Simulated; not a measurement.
# Simulated STM of Fe monolayer on Rh(100), started antiferromagnetic

Aim: Tersoff-Hamann images and vacuum spectra of Fe monolayer on Rh(100), started antiferromagnetic.

Program: an electronic-structure code. Level of theory: plane-wave DFT, PBE, built-in PAW, in the first sound run; inputs show where later runs differ. Results are calculated unless marked as measured.

This is a report of a sequence of runs, with most program output left out.

## 1. The structure

The cell holds 10 atoms: 8 Rh and 2 Fe. Its edges and angles: a = 3.800 Å, b = 3.800 Å, c = 24.520 Å, α = 90.0°, β = 90.0°, γ = 90.0°. Vacuum lies along c.

## 2. Relaxation

The structure is relaxed first, because levels and dipoles at a surface follow the positions of the outer atoms.

Input file input.yaml:

```yaml
crystal:
  lattice:
    - [3.8, 0.0, 0.0]
    - [0.0, 3.8, 0.0]
    - [0.0, 0.0, 24.5197183099]
  atoms:
    - { symbol: Rh, position: [0.0, 0.0, 0.3466597737] }
    - { symbol: Rh, position: [0.5, 0.5, 0.3466597737] }
    - { symbol: Rh, position: [0.0, 0.5, 0.424148429] }
    - { symbol: Rh, position: [0.5, 0.0, 0.424148429] }
    - { symbol: Rh, position: [0.0, 0.0, 0.5016370843] }
    - { symbol: Rh, position: [0.5, 0.5, 0.5016370843] }
    - { symbol: Rh, position: [0.0, 0.5, 0.5791257396] }
    - { symbol: Rh, position: [0.5, 0.0, 0.5791257396] }
    - { symbol: Fe, position: [0.0, 0.0, 0.6533402263], spin: 3.0 }
    - { symbol: Fe, position: [0.5, 0.5, 0.6533402263], spin: -3.0 }
magnetization:
  spin_polarized: true
kpoints:
  mp_grid: { grid: [7, 7, 1] }
hamiltonian:
  xc: pbe
scf:
  occupations: { method: fermi_dirac, width: 0.1 }
  convergence: { dr2_threshold: 1.0e-08 }
efield:
  axis: 3
  dipole_correction: true
  ramp_position: 0.97
  ramp_width: 0.06
relax:
  f_tol: 0.015
  max_steps: 90
  constraints: [{ sites: [0, 1, 2, 3] }]
output:
  write_potential: true
  write_density: true
  volumetric_format: npy
```

Started as:

```
$ dft run input.yaml --threads 4 --pin off --max-ram 6144MiB --backend cpu --events-out ev --progress --plain --runs-dir out
```

Wall time 2.7 min (4 threads of Arm Neoverse V1, shared host); peak memory 1.3 GiB.

Step by step:

```csv
step,energy less that of the first step (eV),largest force component (eV/Å)
1,0.0000,1.2746
2,-0.1590,0.2938
3,-0.1774,0.1251
4,-0.1801,0.0116
```

Forces are held to the 8 operations that the run works with; a distortion that breaks them can't arise in this run.

The atoms that moved most (Å):

```csv
atom,dx,dy,dz,length
Rh7,0.000,0.000,0.123,0.123
Rh8,0.000,0.000,0.123,0.123
Fe9,0.000,0.000,-0.033,0.033
Fe10,0.000,0.000,-0.033,0.033
Rh6,0.000,0.000,0.010,0.010
Rh5,0.000,0.000,0.010,0.010
```

This step gave:

| Quantity | Value |
| --- | --- |
| energy at zero smearing | -60179.7135 eV |
| work function, upper face | 4.396 eV |
| work function, lower face | 5.037 eV |
| dipole along the normal | 0.05113 e·Å |
| step between the vacuum levels | -0.6407 eV |

Site moment by atom:

```csv
atom,site moment (μB)
Rh1,0.01
Rh2,-0.01
Rh3,0.00
Rh4,0.00
Rh5,-0.09
Rh6,0.09
Rh7,0.00
Rh8,0.00
Fe9,2.87
Fe10,-2.87
```

The relaxation took 4 steps and lowered the energy by 0.18 eV; the largest force on the free atoms ends at 0.012 eV/Å.

The work function of the upper face is 4.40 eV.

## 3. Images and spectra

This step: plane-wave DFT, PBE, built-in PAW; Tersoff-Hamann images.

In the Tersoff-Hamann model the current follows the density of the states between the Fermi level and the bias, at the tip's place. That density is a faint tail, so the mesh is dense, empty bands are added and converged tightly, and narrow windows give the spectrum.

Input file input.yaml:

```yaml
crystal:
  lattice:
    - [3.8, 0.0, 0.0]
    - [0.0, 3.8, 0.0]
    - [0.0, 0.0, 24.5197183099]
  atoms:
    - { symbol: Rh, position: [0.0, 0.0, 0.3466597737] }
    - { symbol: Rh, position: [0.5, 0.5, 0.3466597737] }
    - { symbol: Rh, position: [0.0, 0.5, 0.424148429] }
    - { symbol: Rh, position: [0.5, 0.0, 0.424148429] }
    - { symbol: Rh, position: [0.0, 0.0, 0.5020384942] }
    - { symbol: Rh, position: [0.5, 0.5, 0.5020384945] }
    - { symbol: Rh, position: [0.0, 0.5, 0.5841264278] }
    - { symbol: Rh, position: [0.5, 0.0, 0.5841264278] }
    - { symbol: Fe, position: [0.0, 0.0, 0.6520018959], spin: 3.0 }
    - { symbol: Fe, position: [0.5, 0.5, 0.6520018973], spin: -3.0 }
magnetization:
  spin_polarized: true
kpoints:
  mp_grid: { grid: [16, 16, 1] }
hamiltonian:
  xc: pbe
scf:
  occupations: { method: fermi_dirac, width: 0.05 }
  convergence: { dr2_threshold: 1.0e-09 }
  n_extra_bands: 22
efield:
  axis: 3
  dipole_correction: true
  ramp_position: 0.97
  ramp_width: 0.06
output:
  band_densities:
    - { e_range: [-0.1, 0] }
    - { e_range: [-0.5, 0] }
    - { e_range: [-1.0, 0] }
    - { e_range: [0, 0.1] }
    - { e_range: [0, 0.5] }
    - { e_range: [0, 1.0] }
    - { e_range: [-2.0, -1.8] }
    - { e_range: [-1.8, -1.6] }
    - { e_range: [-1.6, -1.4] }
    - { e_range: [-1.4, -1.2] }
    - { e_range: [-1.2, -1.0] }
    - { e_range: [-1.0, -0.8] }
    - { e_range: [-0.8, -0.6] }
    - { e_range: [-0.6, -0.4] }
    - { e_range: [-0.4, -0.2] }
    - { e_range: [-0.2, 0.0] }
    - { e_range: [0.0, 0.2] }
    - { e_range: [0.2, 0.4] }
    - { e_range: [0.4, 0.6] }
    - { e_range: [0.6, 0.8] }
    - { e_range: [0.8, 1.0] }
    - { e_range: [1.0, 1.2] }
    - { e_range: [1.2, 1.4] }
    - { e_range: [1.4, 1.6] }
    - { e_range: [1.6, 1.8] }
    - { e_range: [1.8, 2.0] }
  band_residual_tolerance: 0.0001
  dos: { projected: true, e_range: [-5, 4] }
  write_potential: true
  write_density: true
  volumetric_format: npy
```

The job ended after 4.5 min (4 threads; peak memory 3.5 GiB; 18 min of CPU time).

This step gave:

```
energy at zero smearing        : -60179.7263 eV
work function, upper face      : 4.430 eV
work function, lower face      : 5.036 eV
dipole along the normal        : 0.04833 e·Å
decay constant at -0.1 V       : 1.102 Å⁻¹
decay constant at -0.5 V       : 1.178 Å⁻¹
decay constant at -1 V         : 1.178 Å⁻¹
decay constant at +0.1 V       : 1.067 Å⁻¹
decay constant at +0.5 V       : 1.039 Å⁻¹
decay constant at +1 V         : 1.004 Å⁻¹
step between the vacuum levels : -0.6057 eV
```

Tip height over the top atom over a1 and a2. Constant current at the density 9.896e-05 e/Å^3, sample bias +0.5 V, tip polarisation 0.4 along the up spin.

Ten even steps from '_' (3.475 Å) to '@' (3.545 Å):
```
@@@@@@%%%%##**++==--::::........::::--==++**##%%%%@@@@
@@@@@@%%%%##**++==--::::........::::--==++**##%%%%@@@@
@@%%%%%%####**++==--::::........::::--==++**####%%%%%%
%%%%%%####**++====--::............::--====++**####%%%%
########**++++==--::::............::::--==++++**######
********++++====--::::............::::--====++++******
++++++++======--::::......____......::::--======++++++
==========----::::......________......::::----========
----------::::::......____________......::::::--------
::::::::::::::......________________......::::::::::::
::::::::..........____________________..........::::::
................________________________..............
..............____________________________............
..............____________________________............
................________________________..............
::::::::..........____________________..........::::::
::::::::::::::......________________......::::::::::::
----------::::::......____________......::::::--------
==========----::::......________......::::----========
++++++++======--::::......____......::::--======++++++
********++++====--::::............::::--====++++******
########**++++==--::::............::::--==++++**######
%%%%%%####**++====--::............::--====++**####%%%%
@@%%%%%%####**++==--::::........::::--==++**####%%%%%%
@@@@@@%%%%##**++==--::::........::::--==++**##%%%%@@@@
@@@@@@%%%%##**++==--::::........::::--==++**##%%%%@@@@
@@@@@@@@%%##**++==--::::........::::--==++**##%%@@@@@@
```
Columns: a1 from 0 to 0.963; rows upwards: a2 from 0 to 0.963.

Tip height over the top atom over a1 and a2. Constant current at the density 3.249e-04 e/Å^3, sample bias +1 V, tip polarisation 0.4 along the up spin.

Ten even steps from '0' (3.475 Å) to '9' (3.548 Å):
```
222221111000000000011112222
222221111100000000111112222
222222111111111111111122222
222222222222222222222222222
111222222333333333322222211
111122233344444444333222111
111122334445555554443322111
111122344556666665544322111
001123345667777776654332110
000123445677888877654432100
000123456778999987765432100
000123456789999998765432100
000123456789999998765432100
000123456789999998765432100
000123456789999998765432100
000123456778999987765432100
000123445677888877654432100
001123345667777776654332110
111122344556666665544322111
111122334445555554443322111
111122233344444444333222111
111222222333333333322222211
222222222222222222222222222
222222111111111111111122222
222221111100000000111112222
222221111000000000011112222
222221111000000000011112222
```
Columns: a1 from 0 to 0.963; rows upwards: a2 from 0 to 0.963.

Tip height over the top atom over a1 and a2. Constant current at the density 2.606e-05 e/Å^3, sample bias -0.1 V.

Ten even steps from '_' (3.478 Å) to '@' (3.518 Å):
```
@@@@@@%%####**++==--::..________..::--==++**####%%@@@@
@@@@%%%%####**++==--::....____....::--==++**####%%%%@@
%%%%%%%%##****++==----::........::----==++****##%%%%%%
%%########****++++==----::::::::----==++++****########
######******++++++======--------======++++++******####
**********++++++++++++++========++++++++++++++********
++++++++++++++++++++++++++++++++++++++++++++++++++++++
========++++++++************************++++++++======
--------====++++****################****++++====------
::::::----==++++**######%%%%%%%%######**++++==----::::
......::--==++++**####%%%%@@@@%%%%####**++++==--::....
____....::--==++**##%%%%@@@@@@@@%%%%##**++==--::....__
______..::--==++**##%%@@@@@@@@@@@@%%##**++==--::..____
______..::--==++**##%%@@@@@@@@@@@@%%##**++==--::..____
____....::--==++**##%%%%@@@@@@@@%%%%##**++==--::....__
......::--==++++**####%%%%@@@@%%%%####**++++==--::....
::::::----==++++**######%%%%%%%%######**++++==----::::
--------====++++****################****++++====------
========++++++++************************++++++++======
++++++++++++++++++++++++++++++++++++++++++++++++++++++
**********++++++++++++++========++++++++++++++********
######******++++++======--------======++++++******####
%%########****++++==----::::::::----==++++****########
%%%%%%%%##****++==----::........::----==++****##%%%%%%
@@@@%%%%####**++==--::....____....::--==++**####%%%%@@
@@@@@@%%####**++==--::..________..::--==++**####%%@@@@
@@@@@@%%%%##**++==--::..________..::--==++**##%%%%@@@@
```
Columns: a1 from 0 to 0.963; rows upwards: a2 from 0 to 0.963.

Tip height over the top atom over a1 and a2. Constant current at the density 1.443e-04 e/Å^3, sample bias -0.5 V.

Values in Å, 12 rows by 16 columns, each cell a mean:
```
3.516 3.515 3.511 3.506 3.499 3.492 3.485 3.480 3.480 3.482 3.488 3.494 3.502 3.508 3.513 3.516
3.511 3.510 3.508 3.504 3.500 3.495 3.491 3.488 3.487 3.488 3.493 3.497 3.502 3.506 3.509 3.511
3.503 3.503 3.503 3.502 3.501 3.500 3.498 3.497 3.497 3.497 3.499 3.500 3.501 3.502 3.503 3.503
3.493 3.494 3.496 3.499 3.502 3.504 3.505 3.506 3.506 3.506 3.505 3.503 3.501 3.498 3.495 3.493
3.483 3.485 3.489 3.495 3.501 3.507 3.511 3.514 3.515 3.513 3.510 3.505 3.499 3.493 3.487 3.484
3.478 3.481 3.486 3.494 3.501 3.508 3.514 3.518 3.519 3.517 3.512 3.505 3.498 3.490 3.484 3.479
3.479 3.482 3.487 3.494 3.501 3.508 3.513 3.517 3.517 3.516 3.511 3.505 3.499 3.491 3.485 3.480
3.487 3.489 3.492 3.497 3.502 3.506 3.509 3.511 3.511 3.510 3.508 3.504 3.500 3.495 3.491 3.487
3.497 3.498 3.499 3.500 3.502 3.502 3.502 3.502 3.502 3.502 3.502 3.502 3.501 3.500 3.498 3.497
3.507 3.506 3.505 3.503 3.501 3.498 3.495 3.493 3.492 3.493 3.496 3.499 3.502 3.504 3.506 3.507
3.514 3.513 3.510 3.505 3.499 3.494 3.488 3.484 3.483 3.485 3.490 3.496 3.502 3.507 3.511 3.514
3.518 3.516 3.512 3.506 3.498 3.491 3.484 3.479 3.478 3.480 3.486 3.494 3.502 3.509 3.514 3.517
```
Columns: a1 from 0 to 0.963; rows upwards: a2 from 0 to 0.963.

Density over a1 and a2. Constant height 3.5 Å over the top atom, sample bias -0.5 V.

Ten even steps from '_' (1.37 × 1e-4 e/Å³) to '@' (1.51 × 1e-4 e/Å³):
```
@@@@@@%%####**++--::....________....::--++**####%%@@@@
@@@@%%%%##****++==--::..________..::--==++****##%%%%@@
%%%%%%%%##****++==--::::........::::--==++****##%%%%%%
%%########****++==----::::::::::::----==++****########
####********++++======------------======++++********##
**********++++++++++================++++++++++********
++++++++++++++++++++++++++++++++++++++++++++++++++++++
----========++++++********************++++++========--
::::------==++++******############******++++==------::
....::::--====++****####%%%%%%%%####****++====--::::..
__....::::--==++**####%%%%@@@@%%%%####**++==--::::....
______..::--==++**##%%%%@@@@@@@@%%%%##**++==--::..____
______..::--==++**##%%@@@@@@@@@@@@%%##**++==--::..____
______..::--==++**##%%@@@@@@@@@@@@%%##**++==--::..____
______..::--==++**##%%%%@@@@@@@@%%%%##**++==--::..____
__....::::--==++**####%%%%@@@@%%%%####**++==--::::....
....::::--====++****####%%%%%%%%####****++====--::::..
::::------==++++******############******++++==------::
----========++++++********************++++++========--
++++++++++++++++++++++++++++++++++++++++++++++++++++++
**********++++++++++================++++++++++********
####********++++======------------======++++********##
%%########****++==----::::::::::::----==++****########
%%%%%%%%##****++==--::::........::::--==++****##%%%%%%
@@@@%%%%##****++==--::..________..::--==++****##%%%%@@
@@@@@@%%####**++--::....________....::--++**####%%@@@@
@@@@@@%%%%##**++--::..____________..::--++**##%%%%@@@@
```
Columns: a1 from 0 to 0.963; rows upwards: a2 from 0 to 0.963.

The local density of states 4 A over the top atom by energy, zero at the Fermi level; values in e/(Å³ eV):

```csv
energy (eV),mean over the cell,over the first top atom,over the second top atom,over Fe (atom 9),over Rh (atom 7)
-1.90,1.4e-5,1.4e-5,1.4e-5,1.4e-5,1.4e-5
-1.70,7.1e-6,6.9e-6,6.9e-6,6.9e-6,7.2e-6
-1.50,6.4e-6,5.9e-6,6.0e-6,5.9e-6,6.7e-6
-1.30,1.2e-5,1.0e-5,1.0e-5,1.0e-5,1.4e-5
-1.10,1.1e-5,1.1e-5,1.1e-5,1.1e-5,1.1e-5
-0.90,1.4e-5,1.3e-5,1.3e-5,1.3e-5,1.5e-5
-0.70,1.5e-5,1.5e-5,1.5e-5,1.5e-5,1.5e-5
-0.50,4.4e-5,4.4e-5,4.4e-5,4.4e-5,4.4e-5
-0.30,9.5e-5,9.8e-5,9.9e-5,9.8e-5,9.2e-5
-0.10,1.0e-4,1.1e-4,1.1e-4,1.1e-4,9.9e-5
-0.05,8.7e-5,8.9e-5,9.0e-5,8.9e-5,8.5e-5
0.05,8.3e-5,8.5e-5,8.5e-5,8.5e-5,8.2e-5
0.10,7.3e-5,7.4e-5,7.4e-5,7.4e-5,7.2e-5
0.30,6.0e-5,6.2e-5,6.2e-5,6.2e-5,5.9e-5
0.50,8.7e-5,8.7e-5,8.7e-5,8.7e-5,8.7e-5
0.70,1.5e-4,1.6e-4,1.6e-4,1.6e-4,1.5e-4
0.90,2.3e-4,2.4e-4,2.4e-4,2.4e-4,2.2e-4
1.10,5.7e-5,6.0e-5,6.0e-5,6.0e-5,5.4e-5
1.30,9.8e-5,1.0e-4,1.0e-4,1.0e-4,9.7e-5
1.50,1.4e-4,1.4e-4,1.4e-4,1.4e-4,1.4e-4
1.70,9.6e-5,9.7e-5,9.7e-5,9.7e-5,9.4e-5
1.90,4.7e-4,4.7e-4,4.8e-4,4.7e-4,4.6e-4
```

(Part 1 of 2 ends here.)

[Logs are printed without paths, hosts, clocks, repeated set-up lines and the standing remarks that a program may print on its own settings, such as how far it seeks lower states.]

[Hosts, paths, dates, database ids (printed as entryN), source tags and the programs' standing remarks are cut or masked in the printed files.]
